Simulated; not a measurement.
# AlH3 (model cell, started as ReO3 type): a soft mode frozen in, part 2 of 3

Aim: this structure of AlH3 (model cell, started as ReO3 type) is to be tested for unstable modes, and one is followed downhill.

DFT PBEsol, scalar-relativistic, plane waves, PAW.

So far, highest frequency on the path or at a solved wavevector (cm⁻¹): step 2 (response at finite wavevector) 2152. Also lowest frequency on the path (cm⁻¹): step 2 -315.

The structure was built from a prototype and need not be the compound's stable phase.

### 4. The mode frozen in, largest atomic shift 0.32 Å

The atoms are moved along the unstable eigenvector, the largest shift by 0.32 Å, with the cell fixed.

Input file input.yaml:

```yaml
crystal:
  lattice:
    - [3.4120061138, 3.4120061138, 0.0]
    - [3.4120061138, 0.0, 3.4120061138]
    - [3.4120061138, 0.0, -3.4120061138]
  atoms:
    - { symbol: Al, position: [0.0, 0.0, 0.0] }
    - { symbol: Al, position: [0.0, 0.5, 0.5] }
    - { symbol: H, position: [0.0, 0.25, 0.25] }
    - { symbol: H, position: [0.0, 0.75, 0.75] }
    - { symbol: H, position: [0.5, 0.2968932337, 0.2031067663] }
    - { symbol: H, position: [0.5, 0.7031067663, 0.7968932337] }
    - { symbol: H, position: [0.0937864674, 0.2031067663, 0.7031067663] }
    - { symbol: H, position: [-0.0937864674, 0.7968932337, 0.2968932337] }
kpoints:
  mp_grid: { grid: [10, 10, 10] }
hamiltonian:
  xc: pbesol
scf:
  occupations: { method: gaussian, width: 0.02 }
output:
  forces: true
  stress: true
  eigenvalues: true
```

The run is started by

```
dft run input.yaml --threads 4 --pin off --max-ram 7168MiB --backend cpu --events-out ev --progress --plain --runs-dir out
```

Numbers of over 12 decimals in the logs are rounded to 6 here.

Log:

```text
[...]
Crystal: 8 atoms, lattice volume = 79.444 Å³
Basis set: ecut = 420 eV, 1471 PW (Γ), exchange–correlation on 72×72×72 points (8 copies of the dense FFT grid, shifted against one another)
Bands: 14, of which v1, the nominal top of the filled ones, is band 6 counted from 1 (5 counted from 0)
Symmetry: 16 space group operations
[...]
k-points: 102 of 1000
[...]
k-point 0: bands = [... 2 lower, -2.1798, -2.1798, 0.2250, 0.3200, 1.2620, 5.9264, 5.9264, 6.0352, ... 3 higher]
  k-point 1: bands = [... 2 lower, -2.2777, -2.1536, 0.1041, 0.1652, 1.6005, 5.7485, 5.9140, 6.2730, ... 3 higher]
  k-point 2: bands = [... 2 lower, -2.2190, -2.0708, -0.2160, -0.2102, 2.2941, 5.2786, 6.1273, 6.4432, ... 3 higher]
  k-point 101: bands = [... 2 lower, -3.8479, -2.8408, -2.8408, 0.3031, 5.2959, 7.1260, 7.1260, 7.5655, ... 3 higher]
[key lines of the parts left out:]
SCF converged after 6 iterations
Free energy (F): -1142.723848 eV
Fermi energy:    1.037337 eV
P = ⅓ Tr σ = -1.8435 GPa (-18.435 kbar)
```

The job ended after 1.4 s (4 threads of Arm Neoverse V2, shared host; peak memory 0.41 GiB; 5.1 s of CPU time).

Numbers from this step:

- pressure: -1.844 GPa
- gap on the k-mesh: 0.4499 eV
- energy from the undistorted cell: -5.053 meV/atom

The energy, extrapolated to zero smearing, is -5.05 meV/atom against the undistorted cell.

The run ends at a pressure of -1.84 GPa, with forces up to 0.011 eV/Å.

### 5. Energy along the mode, all amplitudes (two of the runs are shown above)

An imaginary frequency means negative curvature, so the energy should fall and then rise again as anharmonic terms take over.

This step gave:

| Quantity | Value |
| --- | --- |
| depth at the lowest point sampled | 5.053 meV/atom |
| largest atomic shift at that point | 0.32 Å |

Table of energy from the parent by largest atomic shift:

```
largest atomic shift (Å)  energy from the parent (meV/atom)
                   0.000                                  0
                   0.040                             -0.146
                   0.080                              -0.57
                   0.140                              -1.64
                   0.220                              -3.45
                   0.320                              -5.05
                   0.450                              -2.25
                   0.600                               15.6
```

Displacement at unit largest shift by atom:

```
atom  x (Å)  y (Å)  z (Å)  size
 Al1   0.00   0.00   0.00  0.00
 Al2   0.00   0.00   0.00  0.00
  H3   0.00   0.00   0.00  0.00
  H4   0.00   0.00   0.00  0.00
  H5   0.00   0.00   1.00  1.00
  H6   0.00   0.00  -1.00  1.00
  H7   0.00   1.00   0.00  1.00
  H8   0.00  -1.00   0.00  1.00
```

The lowest of the steps tried is at 0.32 Å, 5.05 meV/atom below the parent; the bottom of the well need not coincide with a step.

### 6. Relaxing from the distorted cell

Starting from the lowest point found, all atoms and the cell are let go, so that strain and other modes of the same symmetry can join in.

Changes to input.yaml since step 4:

```diff
@@ -19,3 +19,3 @@
 scf:
-  occupations: { method: gaussian, width: 0.02 }
+  occupations: { method: fixed }
 output:
@@ -24 +24,6 @@
   eigenvalues: true
+relax:
+  adjacent_minimum: "off"
+  f_tol: 0.002
+  max_steps: 120
+  cell: { stress_tol: 0.03 }
```

Log:

```text
[...]
Crystal: 8 atoms, lattice volume = 79.444 Å³
Basis set: ecut = 420 eV, 1471 PW (Γ), exchange–correlation on 72×72×72 points (8 copies of the dense FFT grid, shifted against one another)
Bands: 14, of which v1, the nominal top of the filled ones, is band 6 counted from 1 (5 counted from 0)
Symmetry: 16 space group operations
[...]
k-points: 102 of 1000
[...]
SCF iter   1: F=—  HF=-1142.732274 eV  |F-HF|=—  |Δ(HF+E_count)|=         —  Δρ=7.38e-3  dr2=2.92e-2  ethr=1.77e-3  ⟨swp⟩=4.7  Hψ=7511  notcnv=0  defer=537
[...]
SCF iter   6: F=-1142.723848 eV  HF=-1142.723848 eV  |F-HF|=8.62e-11  |Δ(HF+E_count)|=   7.26e-8  Δρ=9.23e-7  dr2=4.74e-10  ethr=9.51e-11  ⟨swp⟩=7.4  Hψ=9598  notcnv=0
SCF 1 converged in 6 iterations: F = -1142.723848 eV  dr2 = 4.74e-10
[...]
relax step   1: F+E_penalty+E_count = -1142.72384765 eV  Δ(F+E_penalty+E_count) = +0.000e0 eV  max|allowed force component| = 1.101e-2 eV/Å  Δτ_max = 0.0000 Å  P = -1.844 GPa  Ω = 79.444 Å³  (6 SCF iters, dr2 threshold 1.00e-7 eV, accepted)
Crystal: 8 atoms, lattice volume = 76.920 Å³
Basis set: ecut = 420 eV, 1459 PW (Γ), exchange–correlation on 72×72×72 points (8 copies of the dense FFT grid, shifted against one another)
[...]
iter 1 solved again at ethr=1.26e-4 eV; its pass at ethr=3.10e-3 eV (dr2=1.52e-2 eV) is discarded
[...]
SCF iter   5: F=-1142.758513 eV  HF=-1142.758513 eV  |F-HF|=3.93e-8  |Δ(HF+E_count)|=   4.87e-7  Δρ=5.56e-6  dr2=1.92e-8  ethr=3.70e-9  ⟨swp⟩=3.2  Hψ=6341  notcnv=0
SCF 2 converged in 5 iterations: F = -1142.758513 eV  dr2 = 1.92e-8
[...]
relax step   2: F+E_penalty+E_count = -1142.75851276 eV  Δ(F+E_penalty+E_count) = -3.467e-2 eV  max|allowed force component| = 4.778e-2 eV/Å  Δτ_max = 0.0438 Å  P = -0.458 GPa  Ω = 76.920 Å³  energy of the carried Pulay correction = +2.557e-3 eV  (5 SCF iters, dr2 threshold 8.00e-7 eV, accepted)
Crystal: 8 atoms, lattice volume = 73.219 Å³
Basis set: ecut = 420 eV, 1419 PW (Γ), exchange–correlation on 72×72×72 points (8 copies of the dense FFT grid, shifted against one another)
[...]
SCF iter   5: F=-1142.780323 eV  HF=-1142.780323 eV  |F-HF|=1.45e-7  |Δ(HF+E_count)|=   1.12e-6  Δρ=1.85e-5  dr2=1.70e-7  ethr=6.67e-9  ⟨swp⟩=10.2  Hψ=10578  notcnv=0
SCF 3 converged in 5 iterations: F = -1142.780323 eV  dr2 = 1.70e-7
[...]
relax step   3: F+E_penalty+E_count = -1142.78032335 eV  Δ(F+E_penalty+E_count) = -2.181e-2 eV  max|allowed force component| = 5.588e-2 eV/Å  Δτ_max = 0.1796 Å  P = +0.134 GPa  Ω = 73.219 Å³  energy of the carried Pulay correction = +6.461e-3 eV  (5 SCF iters, dr2 threshold 8.00e-7 eV, accepted)
[...]
relax step   4: F+E_penalty+E_count = -1142.78285499 eV  Δ(F+E_penalty+E_count) = -2.532e-3 eV  max|allowed force component| = 2.325e-2 eV/Å  Δτ_max = 0.0777 Å  P = +0.023 GPa  Ω = 74.679 Å³  energy of the carried Pulay correction = +4.899e-3 eV  (5 SCF iters, dr2 threshold 2.50e-7 eV, accepted)
[...]
relax step   5: F+E_penalty+E_count = -1142.78436338 eV  Δ(F+E_penalty+E_count) = -1.508e-3 eV  max|allowed force component| = 3.269e-3 eV/Å  Δτ_max = 0.0221 Å  P = -0.024 GPa  Ω = 74.356 Å³  energy of the carried Pulay correction = +5.242e-3 eV  (5 SCF iters, dr2 threshold 3.38e-8 eV, accepted)
[...]
relax step   6: F+E_penalty+E_count = -1142.78453529 eV  Δ(F+E_penalty+E_count) = -1.719e-4 eV  max|allowed force component| = 1.434e-3 eV/Å  Δτ_max = 0.0041 Å  P = +0.020 GPa  Ω = 74.236 Å³  energy of the carried Pulay correction = +5.370e-3 eV  (5 SCF iters, dr2 threshold 3.67e-9 eV, accepted)
[...]
relax step   7: F+E_penalty+E_count = -1142.78054105 eV  Δ(F+E_penalty+E_count) = +3.994e-3 eV  max|allowed force component| = 1.460e-3 eV/Å  Δτ_max = 0.0000 Å  P = -0.038 GPa  Ω = 74.236 Å³  stress off target by 5.08e-2 GPa  SCF on the basis re-selected at this cell (its energy is not comparable with the rows above)  (4 SCF iters)
[...]
relax step   8: F+E_penalty+E_count = -1142.78067178 eV  Δ(F+E_penalty+E_count) = -1.307e-4 eV  max|allowed force component| = 8.257e-5 eV/Å  Δτ_max = 0.0033 Å  P = -0.000 GPa  Ω = 74.137 Å³  energy of the carried Pulay correction = +1.061e-4 eV  (5 SCF iters, dr2 threshold 6.46e-9 eV, accepted)
[...]
SCF iter   3: F=-1142.780565 eV  HF=-1142.780565 eV  |F-HF|=3.05e-11  |Δ(HF+E_count)|=   2.26e-9  Δρ=2.78e-7  dr2=1.47e-11  ethr=1.00e-12  ⟨swp⟩=9.4  Hψ=11001  notcnv=0
SCF 9 converged in 3 iterations: F = -1142.780565 eV  dr2 = 1.47e-11
relax step   9: F+E_penalty+E_count = -1142.78056499 eV  Δ(F+E_penalty+E_count) = +1.068e-4 eV  max|allowed force component| = 8.150e-5 eV/Å  Δτ_max = 0.0000 Å  P = -0.001 GPa  Ω = 74.137 Å³  stress off target by 1.53e-3 GPa  SCF on the basis re-selected at this cell (its energy is not comparable with the rows above)  (3 SCF iters)
[...]
SCF converged after 3 iterations
Free energy (F): -1142.780565 eV
[...]
Internal energy: -1142.780565 eV  (E = F + TS)
E sigma→0 (E₀):  -1142.780565 eV
Fermi energy:    1.425868 eV
[...]
--- Forces (eV/Å), atoms counted from 1 ---
  atom   1  Al     0.00000000     0.00000000    -0.00000000
  atom   2  Al     0.00000000     0.00000000     0.00000000
  atom   3  H      0.00000000     0.00000000    -0.00000000
  atom   4  H      0.00000000     0.00000000     0.00000000
  atom   5  H      0.00000000     0.00000000    -0.00008150
  atom   6  H      0.00000000     0.00000000     0.00008150
  atom   7  H      0.00000000    -0.00008150     0.00000000
  atom   8  H      0.00000000     0.00008150     0.00000000
  max |Σ_I F_I| component: 1.08e-19 eV/Å
--- Stress (GPa, compression-positive) ---
       -0.001526      -0.000000       0.000000
       -0.000000      -0.001146       0.000000
        0.000000       0.000000      -0.001146
  P = ⅓ Tr σ = -0.0013 GPa (-0.013 kbar)
--- Band table (eV; the first three rows and the last of 102) ---
  k-point 0: bands = [... 2 lower, -1.6799, -1.6799, 0.2764, 0.6338, 2.1268, 6.1739, 6.6791, 6.6791, ... 4 higher]
  k-point 1: bands = [... 2 lower, -1.7303, -1.6542, 0.2308, 0.4805, 2.4605, 6.1815, 6.3506, 6.7067, ... 4 higher]
  k-point 2: bands = [... 2 lower, -1.6982, -1.5758, 0.0604, 0.1080, 3.1205, 5.7717, 6.3586, 6.9096, ... 4 higher]
  k-point 101: bands = [... 2 lower, -3.3432, -2.3040, -2.3040, 0.0944, 6.4783, 7.5968, 7.5968, 8.4523, ... 4 higher]
--- Relaxed structure (7 steps of the walk, 7 accepted, 2 SCFs on fresh bases) ---
  F+E_penalty+E_count = -1142.78056499 eV   max|allowed force component| = 8.150e-5 eV/Å   (the final SCF, on the basis selected at the relaxed cell)
  cell:  # Å, volume = 74.1367 Å³
    - [3.423006, 3.290771, 0]
    - [3.423006, 0, 3.290771]
    - [3.423006, 0, -3.290771]
  atoms:
    - { symbol: Al, position: [-1.2869316912436454e-18, 1.3504838735272826e-19, 1.1518833038909173e-18] }
    - { symbol: Al, position: [-1.2869316912436454e-18, 0.5, 0.5] }
    - { symbol: H, position: [-1.2869316912436454e-18, 0.25, 0.25] }
    - { symbol: H, position: [-1.2869316912436454e-18, 0.75, 0.75] }
    - { symbol: H, position: [0.500000, 0.322561, 0.177439] }
    - { symbol: H, position: [0.500000, 0.677439, 0.822561] }
    - { symbol: H, position: [0.145121, 0.177439, 0.677439] }
    - { symbol: H, position: [-0.145121, 0.822561, 0.322561] }
```

It took 13 s on 4 threads; peak memory 0.43 GiB; 49 s of CPU time.

Relaxation path:

```
step  energy less that of the first step (eV)  largest force component (eV/Å)  pressure (GPa)  volume (Å³)
   1                                   0.0000                          0.0110           -1.84        79.44
   2                                  -0.0347                          0.0478           -0.46        76.92
   3                                  -0.0565                          0.0559            0.13        73.22
   4                                  -0.0590                          0.0232            0.02        74.68
   5                                  -0.0605                          0.0033           -0.02        74.36
   6                                  -0.0607                          0.0014            0.02        74.24
  7*                                  -0.0567                          0.0015           -0.04        74.24
   8                                  -0.0568                          0.0001            0.00        74.14
  9*                                  -0.0567                          0.0001            0.00        74.14
```

Relaxation steps marked * repeat the geometry before them on a plane-wave basis chosen anew for their cell, so energy and pressure can jump there.

Forces are held to the 16 operations that the run works with; a distortion that breaks them can't arise in this run.

```
conventional cell, symmetrised  before  after  change
                         a (Å)   4.825  4.654  -3.6 %
                         b (Å)   4.825  4.654  -3.6 %
                         c (Å)   6.824  6.846  +0.3 %
              volume (Å³/atom)    9.93   9.27  -6.7 %
```

The atoms that moved most (Å, as changes of fractional coordinates times the final cell):

```
atom     dx      dy      dz  length
  H6  0.000   0.000  -0.169   0.169
  H7  0.000   0.169   0.000   0.169
  H8  0.000  -0.169   0.000   0.169
  H5  0.000   0.000   0.169   0.169
```

Final coordinates:

```cif
data_structure
_symmetry_space_group_name_H-M 'P 1'
_symmetry_Int_Tables_number 1
_cell_length_a 4.7483
_cell_length_b 4.7483
_cell_length_c 4.7483
_cell_angle_alpha 87.743
_cell_angle_beta 58.689
_cell_angle_gamma 58.689
_cell_volume 74.14
loop_
_atom_site_label
_atom_site_type_symbol
_atom_site_fract_x
_atom_site_fract_y
_atom_site_fract_z
_atom_site_occupancy
Al1 Al 0.00000 0.00000 0.00000 1
Al2 Al 0.00000 0.50000 0.50000 1
H3 H 0.00000 0.25000 0.25000 1
H4 H 0.00000 0.75000 0.75000 1
H5 H 0.50000 0.32256 0.17744 1
H6 H 0.50000 0.67744 0.82256 1
H7 H 0.14512 0.17744 0.67744 1
H8 H 0.85488 0.82256 0.32256 1
```

Numbers from this step:

```yaml
pressure: -0.001273 GPa
gap_on_the_k_mesh: 0.7009 eV
volume_per_atom: 9.267 Å³
```

The distorted start has space group I4/mcm; the relaxation ends in I4/mcm.

### 7. The new phase in its own primitive cell

The relaxed structure is symmetrised, reduced to its primitive cell and relaxed tightly, as its phonons need.

Input file input.yaml:

```yaml
crystal:
  lattice:
    - [-2.3269265238, 2.3269265238, 3.4230063558]
    - [2.3269265238, -2.3269265238, 3.4230063558]
    - [2.3269265238, 2.3269265238, -3.4230063558]
  atoms:
    - { symbol: Al, position: [0.0, 0.0, 0.0] }
    - { symbol: Al, position: [0.5, 0.5, 0.0] }
    - { symbol: H, position: [0.25, 0.25, 0.0] }
    - { symbol: H, position: [0.75, 0.75, 0.0] }
    - { symbol: H, position: [0.1774392978, 0.3225607022, 0.5] }
    - { symbol: H, position: [0.8225607022, 0.6774392978, 0.5] }
    - { symbol: H, position: [0.6774392978, 0.1774392978, 0.8548785956] }
    - { symbol: H, position: [0.3225607022, 0.8225607022, 0.1451214044] }
kpoints:
  mp_grid: { grid: [8, 8, 8] }
hamiltonian:
  xc: pbesol
scf:
  occupations: { method: fixed }
output:
  forces: true
  stress: true
  eigenvalues: true
relax:
  adjacent_minimum: "off"
  f_tol: 0.001
  max_steps: 60
  cell: { stress_tol: 0.01 }
```

Log:

```text
[...]
Crystal: 8 atoms, lattice volume = 74.137 Å³
Basis set: ecut = 420 eV, 1435 PW (Γ), exchange–correlation on 64×64×64 points (8 copies of the dense FFT grid, shifted against one another)
Bands: 14, of which v1, the nominal top of the filled ones, is band 6 counted from 1 (5 counted from 0)
Symmetry: 16 space group operations
[...]
k-points: 59 of 512
[...]
- [2.3269265238, 2.3269265238, -3.4230063558]
  atoms:
    - { symbol: Al, position: [0.0, 0.0, 0.0] }
    - { symbol: Al, position: [0.5, 0.5, 0.0] }
    - { symbol: H, position: [0.25, 0.25, 0.0] }
    - { symbol: H, position: [0.750000, 0.750000, 0.0] }
    - { symbol: H, position: [0.177439, 0.322561, 0.5] }
    - { symbol: H, position: [0.822561, 0.6774392978, 0.5] }
    - { symbol: H, position: [0.6774392978, 0.177439, 0.8548785956] }
    - { symbol: H, position: [0.3225607022, 0.822561, 0.145121] }
[key lines of the parts left out:]
SCF converged after 4 iterations
Free energy (F): -1142.780574 eV
Fermi energy:    1.425867 eV
P = ⅓ Tr σ = -0.0013 GPa (-0.013 kbar)
```

Wall time 1.8 s (4 threads); peak memory 0.37 GiB; 6.6 s of CPU time.

Little changed from the start: no atom moved by 0.005 Å and no cell edge by 0.1 %.

This step gave:

```yaml
pressure: -0.001293 GPa
direct_gap_on_mesh: 1.493 eV
```

The largest force component left is 0.053 meV/Å and the pressure is -0.001 GPa, within the tolerances set. The cell now holds 9.27 Å³/atom.

[end of part 2 of 3]

[Logs are printed without paths, hosts, clocks, repeated set-up lines and the standing remarks that a program may print on its own settings, such as how far it seeks lower states.]

[Hosts, paths, dates, database ids (printed as entryN), source tags and the programs' standing remarks are cut or masked in the printed files.]
